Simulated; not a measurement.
**GaAs (honeycomb monolayer): the gap up the ladder of methods**

Aim: the gap of GaAs (honeycomb monolayer) at several levels of theory on one structure, with the time that each takes.

Method: density functionals, hybrids and G0W0, plane waves, PAW.

This is a report of a sequence of runs, with most program output left out.

In doubt: masses and optical values from hybrid runs of this build are listed as unsure (step 7), which bears on the screening that GW takes from such a start.

**1. Starting point**

The cell holds 2 atoms: 1 Ga and 1 As. Cell: a = 4.043 Å, b = 4.043 Å, c = 24.400 Å, α = 90.0°, β = 90.0°, γ = 120.0°. Vacuum lies along c.

The structure was relaxed with PBE. The runs that relaxed it are not among those shown. The Coulomb interaction is cut off across the vacuum.

The logs state that the PAW files were generated under PBE.

**2. PBE on the 6×6×1 mesh**

Levels along a band path and on the mesh show where this functional puts the band edges.

This step: DFT, PBE, plane waves, PAW; PAW set soft_1.

input.yaml reads:

```yaml
crystal:
  lattice:
    - [4.0434596899, 0.0, 0.0]
    - [-2.021729845, 3.5017388106, 0.0]
    - [0.0, 0.0, 24.4]
  atoms:
    - { symbol: Ga, position: [0.3333333333, 0.6666666667, 0.4880720305] }
    - { symbol: As, position: [0.6666666667, 0.3333333333, 0.5119279695] }
  periodic: [true, true, false]
kpoints:
  mp_grid: { grid: [6, 6, 1] }
  band_path:
    path:
      - [0, 0, 0]
      - [0.5, 0, 0]
      - [0.3333333333333, 0.3333333333333, 0]
      - [0, 0, 0]
    npoints: 10
hamiltonian:
  xc: pbe
  pseudopotentials: { kind: paw, paw: { folder: soft_1 } }
scf:
  occupations: { method: fermi_dirac, width: 0.02 }
  n_extra_bands: 4
output:
  eigenvalues: true
  write_density: true
  write_potential: true
  elf: true
  volumetric_format: npy
```

Command:

```bash
$ dft run input.yaml --threads 4 --pin off --max-ram 17510MiB --backend cpu --events-out ev --progress --plain --runs-dir out
```

Run time: 3.4 s. Hardware: 4 threads of Arm Neoverse V1, shared host; peak memory 0.55 GiB; 13 s of CPU time.

This step gave:

```
filled bands                    : 14
gap                             : 1.123 eV
valence top at                  : K
conduction bottom at            : Γ
least direct gap                : 1.242 eV
cell height                     : 24.4 Å
thickness between outer atoms   : 0.5821 Å
ionisation potential (top face) : 5.556 eV
electron affinity (top face)    : 4.433 eV
```

Over mesh and path the gap is 1.123 eV, from k = (0.333, 0.333, 0.000) to k = Γ. The least direct gap found is 1.242 eV, at k = Γ. The program's warnings for this run: xc potential rough in thin density.

**3. PBE+SOC on the 6×6×1 mesh**

This run has two-component orbitals with spin-orbit coupling.

This step: DFT, PBE with spin-orbit coupling, plane waves, PAW; PAW set soft_1.

input.yaml, the sections that differ from step 2:

```yaml
hamiltonian:
  xc: pbe
  pseudopotentials: { kind: paw_fr, paw: { folder: soft_1 } }
scf:
  occupations: { method: fermi_dirac, width: 0.02 }
  n_extra_bands: 8
magnetization:
  noncollinear: true
  spin_orbit: true
output:
  eigenvalues: true
# crystal, kpoints: as in step 2
```

The job ended after 19 s (4 threads; peak memory 1.3 GiB).

This step gave:

- filled bands: 28
- gap: 1.119 eV
- valence top at: K
- conduction bottom at: Γ
- least direct gap: 1.139 eV
- cell height: 24.4 Å
- thickness between outer atoms: 0.5821 Å
- ionisation potential (top face): 5.549 eV
- electron affinity (top face): 4.430 eV

Over mesh and path the gap is 1.119 eV, from k = (0.333, 0.333, 0.000) to k = Γ. The least direct gap found is 1.139 eV, at k = Γ. PBE+SOC against PBE: 1.119 − 1.123 = −0.004 eV, with the same mesh, set of files (read in its fully relativistic form for the spin-orbit run) and cutoff, and both edges at the same k points.

**4. HSE06 on the 3×3×1 mesh**

HSE06 mixes in a quarter of exact exchange at short range.

This step: DFT, HSE06, plane waves, PAW; PAW set soft_1.

input.yaml reads:

```yaml
crystal:
  lattice:
    - [4.0434596899, 0.0, 0.0]
    - [-2.021729845, 3.5017388106, 0.0]
    - [0.0, 0.0, 24.4]
  atoms:
    - { symbol: Ga, position: [0.3333333333, 0.6666666667, 0.4880720305] }
    - { symbol: As, position: [0.6666666667, 0.3333333333, 0.5119279695] }
  periodic: [true, true, false]
kpoints:
  mp_grid: { grid: [3, 3, 1] }
  band_path:
    path: [[0.0, 0.0, 0.0], [0.5, 0.0, 0.0], [0.3333333333, 0.3333333333, 0.0]]
    npoints: 1
hamiltonian:
  xc: hse06
  pseudopotentials: { kind: paw, paw: { folder: soft_1 } }
scf:
  occupations: { method: fixed }
  n_extra_bands: 4
  convergence: { dr2_threshold: 1.0e-10 }
output:
  eigenvalues: true
  write_density: true
  write_potential: true
  elf: true
  volumetric_format: npy
```

It took 22 s on 4 threads; peak memory 0.96 GiB; 76 s of CPU time.

This step gave:

```yaml
gap: 1.983 eV
valence_top_at: K
conduction_bottom_at: Γ
least_direct_gap: 2.207 eV
ionisation_potential_top_face: 5.966 eV
electron_affinity_top_face: 3.983 eV
exact_exchange_fraction: 0.25
```

Over mesh and listed points the gap is 1.983 eV, from k = (0.333, 0.333, 0.000) to k = Γ. The least direct gap found is 2.207 eV, at k = Γ. HSE06 against PBE: 1.983 − 1.123 = +0.860 eV. The runs also differ in mesh (6×6×1 and 3×3×1), so how much of this comes from the functional alone is not known. The program's warnings for this run: xc potential rough in thin density.

**5. PBE0 on the 3×3×1 mesh**

PBE0 mixes in a quarter of exact exchange at all distances.

This step: DFT, PBE0, plane waves, PAW; PAW set soft_1.

input.yaml, the sections that differ from step 4:

```yaml
hamiltonian:
  xc: pbe0
  pseudopotentials: { kind: paw, paw: { folder: soft_1 } }
scf:
  occupations: { method: fixed }
  n_extra_bands: 4
output:
  eigenvalues: true
# crystal, kpoints: as in step 4
```

Elapsed: 21 s, on 4 threads; peak memory 0.97 GiB; 73 s of CPU time.

This step gave:

```
gap                             : 2.679 eV
valence top at                  : K
conduction bottom at            : Γ
least direct gap                : 2.915 eV
ionisation potential (top face) : 6.322 eV
electron affinity (top face)    : 3.643 eV
exact-exchange fraction         : 0.25
```

Over mesh and listed points the gap is 2.679 eV, from k = (0.333, 0.333, 0.000) to k = Γ. The least direct gap found is 2.915 eV, at k = Γ. PBE0 against HSE06: 2.679 − 1.983 = +0.696 eV, with the same mesh, files and cutoff, and both edges at the same k points.

**6. G0W0@PBE, 6×6×1 mesh, 669 empty bands, screening to 90 eV, PAW set soft_1 files**

G0W0 replaces the xc potential by a self-energy built once from the orbitals of the start. Levels are corrected in the window of bands that the input names, at points of the mesh.

This step: G0W0 on PBE, plane waves, PAW; PAW set soft_1.

input.yaml reads:

```yaml
crystal:
  lattice:
    - [4.0434596899, 0.0, 0.0]
    - [-2.021729845, 3.5017388106, 0.0]
    - [0.0, 0.0, 24.4]
  atoms:
    - { symbol: Ga, position: [0.3333333333, 0.6666666667, 0.4880720305] }
    - { symbol: As, position: [0.6666666667, 0.3333333333, 0.5119279695] }
  periodic: [true, true, false]
kpoints:
  mp_grid: { grid: [6, 6, 1] }
hamiltonian:
  xc: pbe
  pseudopotentials: { kind: paw, paw: { folder: soft_1 } }
scf:
  occupations: { method: fixed }
  convergence: { dr2_threshold: 1.0e-10 }
gw:
  n_empty_bands: 669
  ecut_chi: 90.0
  qp_bands: [v2, c2]
  qp_kpoints: band_edges
  screening: { model: contour_deformation }
```

The job ended after 9.1 min (4 threads; peak memory 8 GiB; 35 min of CPU time).

Numbers from this step:

| Quantity | Value |
| --- | --- |
| bands summed | 683 |
| plane waves in the screening matrix | 679 |
| G0W0 gap over the corrected points | 2.132 eV |
| k of the valence top | 0.3333, 0.3333, 0 |
| k of the conduction bottom | 0, 0, 0 |
| starting gap on the mesh | 1.123 eV |
| Z at the valence top | 0.6613 |
| Z at the conduction bottom | 0.6960 |
| least direct G0W0 gap over the corrected points | 2.258 eV |

Over 6 of 7 irreducible mesh points the G0W0 gap is 2.132 eV, from k = (0.333, 0.333, 0.000) to k = Γ. The PBE gap of this run on the mesh is 1.123 eV. The two states that bound the G0W0 gap lie that far apart at the start, so the correction of the gap is 2.132 − 1.123 = +1.009 eV.

**7. G0W0@HSE06, 6×6×1 mesh, 311 empty bands, screening to 54 eV, PAW set soft_1 files**

This step: G0W0 on HSE06, plane waves, PAW; PAW set soft_1.

input.yaml, the sections that differ from step 6:

```yaml
hamiltonian:
  xc: hse06
  pseudopotentials: { kind: paw, paw: { folder: soft_1 } }
scf:
  occupations: { method: fixed }
gw:
  n_empty_bands: 311
  ecut_chi: 54.0
  qp_bands: [v2, c2]
  qp_kpoints: band_edges
  screening: { model: contour_deformation }
# crystal, kpoints: as in step 6
```

Wall time 5.3 min (4 threads); peak memory 4.6 GiB; 20 min of CPU time.

Numbers from this step:

```
bands summed                                    : 325
plane waves in the screening matrix             : 335
G0W0 gap over the corrected points              : 2.901 eV
k of the valence top                            : 0.3333, 0.3333, 0
k of the conduction bottom                      : 0, 0, 0
starting gap on the mesh                        : 1.928 eV
Z at the valence top                            : 0.7293
Z at the conduction bottom                      : 0.7611
least direct G0W0 gap over the corrected points : 2.978 eV
```

Over 6 of 7 irreducible mesh points the G0W0 gap is 2.901 eV, from k = (0.333, 0.333, 0.000) to k = Γ. The HSE06 gap of this run on the mesh is 1.928 eV. The two states that bound the G0W0 gap lie that far apart at the start, so the correction of the gap is 2.901 − 1.928 = +0.973 eV. G0W0@HSE06 against G0W0@PBE with 325 bands (a further run, in the table below): 2.901 − 2.167 = +0.734 eV, with the same mesh, files and cutoffs, and both edges at the same k points.

**8. All levels together**

Each gap is the least one over the points named; times are wall times on shared hosts, not benchmarks. A G0W0 time includes the run's own self-consistent start. Runs with listed points see these and the mesh alone, so an edge that moves elsewhere is missed. Rows marked * are further runs, not shown as steps, whose inputs differ from the G0W0 step on the same start in the columns given; solver thresholds can differ too.

| level | mesh | files, cutoff | bands summed, screening | points | gap (eV) | valence top | conduction bottom | least direct gap (eV) | time |
| --- | --- | --- | --- | --- | --- | --- | --- | --- | --- |
| PBE | 6×6×1 | soft_1 PAW, 420 eV | - | mesh and path | 1.123 | (0.333, 0.333, 0.000) | Γ | 1.242 | 3.4 s |
| PBE+SOC | 6×6×1 | soft_1 PAW, 420 eV | - | mesh and path | 1.119 | (0.333, 0.333, 0.000) | Γ | 1.139 | 19 s |
| HSE06 | 3×3×1 | soft_1 PAW, 420 eV | - | mesh and listed points | 1.983 | (0.333, 0.333, 0.000) | Γ | 2.207 | 22 s |
| PBE0 | 3×3×1 | soft_1 PAW, 420 eV | - | mesh and listed points | 2.679 | (0.333, 0.333, 0.000) | Γ | 2.915 | 21 s |
| G0W0@PBE* | 6×6×1 | soft_1 PAW, 420 eV | 124, 27 eV | 6 of 7 irreducible mesh points | 2.133 | Γ | Γ | 2.133 | 21 s |
| G0W0@PBE* | 6×6×1 | soft_1 PAW, 420 eV | 325, 54 eV | 6 of 7 irreducible mesh points | 2.167 | (0.333, 0.333, 0.000) | Γ | 2.244 | 1.7 min |
| G0W0@PBE | 6×6×1 | soft_1 PAW, 420 eV | 683, 90 eV | 6 of 7 irreducible mesh points | 2.132 | (0.333, 0.333, 0.000) | Γ | 2.258 | 9.1 min |
| G0W0@PBE* | 3×3×1 | soft_1 PAW, 420 eV | 325, 54 eV | all 3 irreducible mesh points | 1.805 | (0.333, 0.333, 0.000) | Γ | 1.898 | 27 s |
| G0W0@HSE06 | 6×6×1 | soft_1 PAW, 420 eV | 325, 54 eV | 6 of 7 irreducible mesh points | 2.901 | (0.333, 0.333, 0.000) | Γ | 2.978 | 5.3 min |

**9. What came out**

```
PBE, over mesh and path                                          : 1.123 eV
PBE+SOC, over mesh and path                                      : 1.119 eV
HSE06, over mesh and listed points                               : 1.983 eV
PBE0, over mesh and listed points                                : 2.679 eV
G0W0@PBE (683 bands, 6×6×1), over 6 of 7 irreducible mesh points : 2.132 eV
G0W0@HSE06, over 6 of 7 irreducible mesh points                  : 2.901 eV
known limits                                                     : finite bands, screening cutoff and k mesh; no spin-orbit coupling in G0W0; d shells not analysed; screening cutoff under 40 eV in some runs
```

What this shows: The rows run from 1.119 eV (PBE+SOC) to 2.901 eV (G0W0@HSE06). They differ in mesh, bands and screening cutoff of G0W0 and the points over which the gap was sought as well as in level, so only pairs that share these are like for like. PBE+SOC against PBE: 1.119 − 1.123 = −0.004 eV, with the same mesh, set of files (read in its fully relativistic form for the spin-orbit run) and cutoff, and both edges at the same k points. PBE0 against HSE06: 2.679 − 1.983 = +0.696 eV, with the same mesh, files and cutoff, and both edges at the same k points. G0W0@HSE06 against G0W0@PBE with 325 bands: 2.901 − 2.167 = +0.734 eV, with the same mesh, files and cutoffs, and both edges at the same k points. G0W0@PBE (683 bands, 6×6×1) moves the gap of its own start on the mesh by 2.132 − 1.123 = +1.009 eV, between the same two levels. Both edges that PBE shows over mesh and path lie at k points where levels were corrected. Levels at other points were not corrected, so a lower G0W0 gap elsewhere in the zone is not ruled out. G0W0@HSE06 moves the gap of its own start on the mesh by 2.901 − 1.928 = +0.973 eV, between the same two levels. Both edges that HSE06 shows over mesh and listed points lie at k points where levels were corrected. Levels at other points were not corrected, so a lower G0W0 gap elsewhere in the zone is not ruled out. What spin-orbit coupling does to the G0W0 levels was not computed, so no sum with the G0W0 gap is formed. For G0W0@PBE: from 124 bands and 27 eV to 683 bands and 90 eV the gap moves by 2.132 − 2.133 = −0.001 eV (rung by rung 2.133, 2.167, 2.132 eV); bands and screening cutoff rise together, so their parts are not told apart. The states that bound the gap change along the series, so no limit is drawn and it is not known. The other G0W0 rows are shown at one basis each (325 bands), so their distance from the limit is not known here. With the 3×3×1 mesh in place of the 6×6×1 mesh and all else as in the G0W0@PBE row with 325 bands, the gap differs by 1.805 − 2.167 = −0.362 eV, and that of the start by 1.097 − 1.123 = −0.026 eV. The G0W0 runs are scalar-relativistic. One-shot GW is known to converge slowly in bands for compounds with shallow d shells. The cell holds Ga; the filling of the d shell and its place against the gap were not analysed here. G0W0 is shown with one set of atomic data (soft_1 PAW), so the error from the files is not known here. A screening cutoff under 40 eV is crude: G0W0@PBE with 124 bands at 27 eV. Failed or unusable runs of this series, left out of the table: G0W0@PBE (6×6×1 mesh, soft_1 PAW files, 420 eV, 1230 empty bands) reached its time limit after 25 min.

[Paths, hosts, dates, memory and timing lines, banners, echoed tables and standing remarks are left out of the program output.]

[Logs are printed without paths, hosts, clocks, repeated set-up lines and the standing remarks that a program may print on its own settings, such as how far it seeks lower states.]

[Runs of the session that timed out or met a known fault of the program may be left out.]

[Cells called generated may have been cut or substituted from an entry of the Crystallography Open Database or the Materials Project.]

[Hosts, paths, dates, database ids (printed as entryN), source tags and the programs' standing remarks are cut or masked in the printed files.]
